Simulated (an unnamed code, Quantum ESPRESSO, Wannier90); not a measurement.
# Ballistic channels from Wannier functions: straight Ga chain, spacing 2.75 Å, part 2 of 5

Aim: a Wannier model and the conductance steps that follow from it, for this wire: straight Ga chain, spacing 2.75 Å.

Quantum ESPRESSO 7.5 and Wannier90 3.1.0; plane-wave DFT, LDA, GBRV ultrasoft pseudopotentials; cross-check by the unnamed code with PAW datasets.

So far. Step 2 (Ground state): The run needed 13 iterations to bring the estimated error under 1e-07 Ry.

### Step 4. Neighbour list from wannier90 -pp

Level of this step: maximally localised Wannier functions and ballistic conductance; plane-wave DFT, LDA, GBRV ultrasoft pseudopotentials (Wannier90).

The .win file sets projections and windows: states in the frozen window are kept exactly, the outer window gives room to disentangle.

Contents of wan.win:

```
num_wann = 4
num_bands = 19
num_iter = 200
num_print_cycles = 20
conv_tol = 1e-8
conv_window = 5
guiding_centres = true
dis_num_iter = 1500
dis_conv_tol = 1e-8
dis_win_min = -13.1608
dis_win_max = 6.8392
dis_froz_max = -0.6608
search_shells = 120
fermi_energy = -2.1608

transport = true
transport_mode = bulk
one_dim_axis = z
dist_cutoff = 19.18
dist_cutoff_mode = one_dim
tran_win_min = -4.0
tran_win_max = 2.0
tran_energy_step = 0.02

bands_plot = true
bands_num_points = 96
begin kpoint_path
G 0.0 0.0 0.0 Z 0.0 0.0 0.5
end kpoint_path

begin projections
Ga:s;p
end projections

begin unit_cell_cart
ang
  8.0000000000 0.0000000000 0.0000000000
  0.0000000000 8.0000000000 0.0000000000
  0.0000000000 0.0000000000 2.7540000000
end unit_cell_cart

begin atoms_frac
  Ga 0.0000000000 0.0000000000 0.0000000000
end atoms_frac

mp_grid = 1 1 14
begin kpoints
  0.0 0.0 0.0000000000
  0.0 0.0 0.0714285714
  0.0 0.0 0.1428571429
  0.0 0.0 0.2142857143
  0.0 0.0 0.2857142857
  0.0 0.0 0.3571428571
  0.0 0.0 0.4285714286
  0.0 0.0 0.5000000000
  0.0 0.0 0.5714285714
  0.0 0.0 0.6428571429
  0.0 0.0 0.7142857143
  0.0 0.0 0.7857142857
  0.0 0.0 0.8571428571
  0.0 0.0 0.9285714286
end kpoints
```

Launch:

```console
$ OMP_NUM_THREADS=1 wannier90.x -pp wan > wan.pp.log
```

The log of the run:

```text
+---------------------------------------------------+
             |                                                   |
             |                   WANNIER90                       |
             |                                                   |
             +---------------------------------------------------+
             |                                                   |
             |        Welcome to the Maximally-Localized         |
             |        Generalized Wannier Functions code         |
             |                             |
             |                                                   |
             |                                                   |
             |  Wannier90 Developer Group:                       |
             |    Giovanni Pizzi    (EPFL)                       |
             |    Valerio Vitale    (Cambridge)                  |
             |    David Vanderbilt  (Rutgers University)         |
             |    Nicola Marzari    (EPFL)                       |
             |    Ivo Souza         (Universidad del Pais Vasco) |
             |    Arash A. Mostofi  (Imperial College London)    |
             |    Jonathan R. Yates (University of Oxford)       |
             |                                                   |
             |  For the full list of Wannier90 3.x authors,      |
             |  please check the code documentation and the      |
             |  README on the GitHub page of the code            |
             |                                                   |
             |                                                   |
             |  Please cite                                      |
             |                                                   |
             |  [ref] "Wannier90 as a community code:            |
             |        new features and applications",            |
             |        G. Pizzi et al., J. Phys. Cond. Matt. 32,  |
             |        165902 (2020).                             |
             |            |
             |                                                   |
             |  in any publications arising from the use of      |
             |  this code. For the method please cite            |
             |                                                   |
             |  [ref] "Maximally Localized Generalised Wannier   |
             |         Functions for Composite Energy Bands"     |
             |         N. Marzari and D. Vanderbilt              |
             |         Phys. Rev. B 56 12847 (1997)              |
             |                                                   |
             |  [ref] "Maximally Localized Wannier Functions     |
             |         for Entangled Energy Bands"               |
             |         I. Souza, N. Marzari and D. Vanderbilt    |
             |         Phys. Rev. B 65 035109 (2001)             |
             |                                                   |
             |                                                   |
             | Copyright (c) 1996-2020                           |
             |        The Wannier90 Developer Group and          |
             |        individual contributors                    |
             |                                                   |
             |      Release: 3.1.0        5th March    2020      |
             |                                                   |
             | This program is free software; you can            |
             | redistribute it and/or modify it under the terms  |
             | of the GNU General Public License as published by |
             | the Free Software Foundation; either version 2 of |
             | the License, or (at your option) any later version|
             |                                                   |
             | This program is distributed in the hope that it   |
             | will be useful, but WITHOUT ANY WARRANTY; without |
             | even the implied warranty of MERCHANTABILITY or   |
             | FITNESS FOR A PARTICULAR PURPOSE. See the GNU     |
             | General Public License for more details.          |
             |                                                   |
             | You should have received a copy of the GNU General|
             | Public License along with this program; if not,   |
             | write to the Free Software Foundation, Inc.,      |
             | 675 Mass Ave, Cambridge, MA 02139, USA.           |
             |                                                   |
             +---------------------------------------------------+
[date or host left out]
             +---------------------------------------------------+

 ******************************************************************************
 * -> Using CODATA 2006 constant values                                       *
 *    (                      *
 * -> Using Bohr value from CODATA                                            *
 ******************************************************************************

 Running in serial (with parallel executable)

                                    ------
                                    SYSTEM
                                    ------

                              Lattice Vectors (Ang)
                    a_1     8.000000   0.000000   0.000000
                    a_2     0.000000   8.000000   0.000000
                    a_3     0.000000   0.000000   2.754000

                   Unit Cell Volume:     176.25600  (Ang^3)

                        Reciprocal-Space Vectors (Ang^-1)
                    b_1     0.785398   0.000000   0.000000
                    b_2     0.000000   0.785398   0.000000
                    b_3     0.000000   0.000000   2.281476

 *----------------------------------------------------------------------------*
 |   Site       Fractional Coordinate          Cartesian Coordinate (Ang)     |
 +----------------------------------------------------------------------------+
 | Ga   1   0.00000   0.00000   0.00000   |    0.00000   0.00000   0.00000    |
 *----------------------------------------------------------------------------*
                                ------------
                                K-POINT GRID
                                ------------

             Grid size =  1 x  1 x 14      Total points =   14

 *---------------------------------- MAIN ------------------------------------*
 |  Number of Wannier Functions               :                 4             |
 |  Number of Objective Wannier Functions     :                 4             |
[...]
|  Write on-site energies <0n|H|0n> to file  :                 F             |
 |  Use guiding centre to control phases      :                 T             |
 |  Use phases for initial projections        :                 F             |
 |  Iterations before starting guiding centres:                 0             |
 |  Iterations between using guiding centres  :                 1             |
 *----------------------------------------------------------------------------*
 *------------------------------- DISENTANGLE --------------------------------*
 |  Using band disentanglement                :                 T             |
 |  Total number of iterations                :              1500             |
 |  Mixing ratio                              :             0.500             |
 |  Convergence tolerence                     :         1.000E-08             |
 |  Convergence window                        :                 3             |
 *----------------------------------------------------------------------------*
 *-------------------------------- PLOTTING ----------------------------------*
 |  Plotting interpolated bandstructure       :                 T             |
 |   Number of K-path sections                :                 1             |
 |   Divisions along first K-path section     :                96             |
 |   Output format                            :           gnuplot             |
 |   Output mode                              :               s-k             |
 *----------------------------------------------------------------------------*
 |   K-space path sections:                                                   |
 |    From: G       0.000  0.000  0.000     To: Z       0.000  0.000  0.500   |
 *----------------------------------------------------------------------------*
 *------------------------------- TRANSPORT ----------------------------------*
 |  Transport mode                            :              bulk             |
 |   Hamiltonian from external files          :                 F             |
 |   System extended in                       :                 z             |
 |   Centre of the unit cell to which WF are translated (fract. coords):      |
 |                                       0.000000,    0.000000,    0.000000   |
 |  Fermi energy (eV)                         :            -2.161             |
 *----------------------------------------------------------------------------*

 *---------------------------------- K-MESH ----------------------------------*
 +----------------------------------------------------------------------------+
 |                    Distance to Nearest-Neighbour Shells                    |
 |                    ------------------------------------                    |
 |          Shell             Distance (Ang^-1)          Multiplicity         |
 |          -----             -----------------          ------------         |
 |             1                   0.162963                      2            |
 |             2                   0.325925                      2            |
 |             3                   0.488888                      2            |
 |             4                   0.651850                      2            |
 |             5                   0.785398                      4            |
 |             6                   0.802127                      8            |
 |             7                   0.814813                      2            |
 |             8                   0.850340                      8            |
 |             9                   0.925128                      8            |
 |            10                   0.977775                      2            |
 |            11                   1.020666                      8            |
 |            12                   1.110721                      4            |
 |            13                   1.122612                      8            |
 |            14                   1.131711                      8            |
 |            15                   1.140738                      2            |
 |            16                   1.157552                      8            |
[...]
|           113                   2.850488                     16            |
 |           114                   2.854501                      8            |
 |           115                   2.864844                      8            |
 |           116                   2.873685                     16            |
 |           117                   2.879129                     16            |
 |           118                   2.879543                      8            |
 |           119                   2.884372                     16            |
 |           120                   2.905629                      8            |
 +----------------------------------------------------------------------------+
 | The b-vectors are chosen automatically                                     |
 | The following shells are used:   1,  5                                     |
 +----------------------------------------------------------------------------+
 |                        Shell   # Nearest-Neighbours                        |
 |                        -----   --------------------                        |
 |                          1               2                                 |
 |                          5               4                                 |
 +----------------------------------------------------------------------------+
 | Completeness relation is fully satisfied [Eq. (B1), PRB 56, 12847 (1997)]  |
 +----------------------------------------------------------------------------+
 |                  b_k Vectors (Ang^-1) and Weights (Ang^2)                  |
 |                  ----------------------------------------                  |
 |            No.         b_k(x)      b_k(y)      b_k(z)        w_b           |
 |            ---        --------------------------------     --------        |
 |             1         0.000000    0.000000    0.162963    18.827567        |
 |             2         0.000000    0.000000   -0.162963    18.827567        |
 |             3         0.785398    0.000000    0.000000     0.810569        |
 |             4         0.000000    0.785398    0.000000     0.810569        |
 |             5         0.000000   -0.785398    0.000000     0.810569        |
 |             6        -0.785398    0.000000    0.000000     0.810569        |
 +----------------------------------------------------------------------------+
 |                           b_k Directions (Ang^-1)                          |
 |                           -----------------------                          |
 |            No.           x           y           z                         |
 |            ---        --------------------------------                     |
 |             1         0.000000    0.000000    0.162963                     |
 |             2         0.785398    0.000000    0.000000                     |
 |             3         0.000000    0.785398    0.000000                     |
 +----------------------------------------------------------------------------+

 *============================================================================*

 Starting a new Wannier90 calculation ...

 Exiting... wan.nnkp written.
```

The job ended (1 MPI rank of Intel Xeon Platinum 8488C (Sapphire Rapids), shared host).

### Step 5. Overlaps and projections

pw2wannier90.x computes the overlaps between neighbouring k-points and the projections.

Contents of wan.p2w.in:

```
&inputpp
  prefix = 'nscf'
  outdir = './out'
  seedname = 'wan'
  write_mmn = .true.
  write_amn = .true.
  write_unk = .false.
/
```

Launch:

```console
$ OMP_NUM_THREADS=1 mpirun -n 2 pw2wannier90.x -in wan.p2w.in > wan.p2w.out
```

The log of the run:

```text
[banner, memory and clock lines left out]
Program PW2WANNIER v.7.5 starts

          URL

     Reading nscf_save data

     ./out/nscf.save/

     IMPORTANT: XC functional enforced from input :
     Exchange-correlation= PZ
                           (   1   1   0   0   0   0   0)
     Any further DFT definition will be discarded
     Please, verify this is what you really want

     negative rho (up, down):  3.821E-05 0.000E+00
     Reading collected, re-writing distributed wavefunctions

      Spin CASE ( default = unpolarized )

  Wannier mode is: standalone

  -----------------
  *** Reading nnkp
  -----------------

  Checking info from wannier.nnkp file

  - Real lattice is ok
  - Reciprocal lattice is ok
  - K-points are ok
  - Number of wannier functions is ok (  4)
  - All guiding functions are given

  Projections:
    0.000000    0.000000    0.000000  0  1  1    1.000000
    0.000000    0.000000    0.000000  1  1  1    1.000000
    0.000000    0.000000    0.000000  1  2  1    1.000000
    0.000000    0.000000    0.000000  1  3  1    1.000000

  Reading data about k-point neighbours

  All neighbours are found

  Opening pp-files

  *** Compute  A projections

  Number of local k points =       14
       1       2       3       4       5       6       7       8       9      10
      11      12      13      14
  AMN calculated

  ---------------
  *** Compute  M
  ---------------

  Number of local k points =       14
       1       2       3       4       5       6       7       8       9      10
      11      12      13      14
  MMN calculated

  *** Orbital terms are not computed

  *** SHC terms are not computed

  ----------------
  *** Write bands
  ----------------

  *** Plot info is not printed

  *** Parity info is not printed

  ------------
  *** Stop pp
  ------------

     Internal routines:
```

(Part 2 of 5 ends here.)

[Logs are printed without paths, hosts, clocks, repeated set-up lines and the standing remarks that a program may print on its own settings, such as how far it seeks lower states.]

[Hosts, paths, dates, database ids (printed as entryN), source tags and the programs' standing remarks are cut or masked in the printed files.]

[Maps of the electrostatic potential energy from the unnamed code leave out the sawtooth potential of an applied field or a dipole correction, so their vacuum need not be flat; planar profiles and work functions include it.]
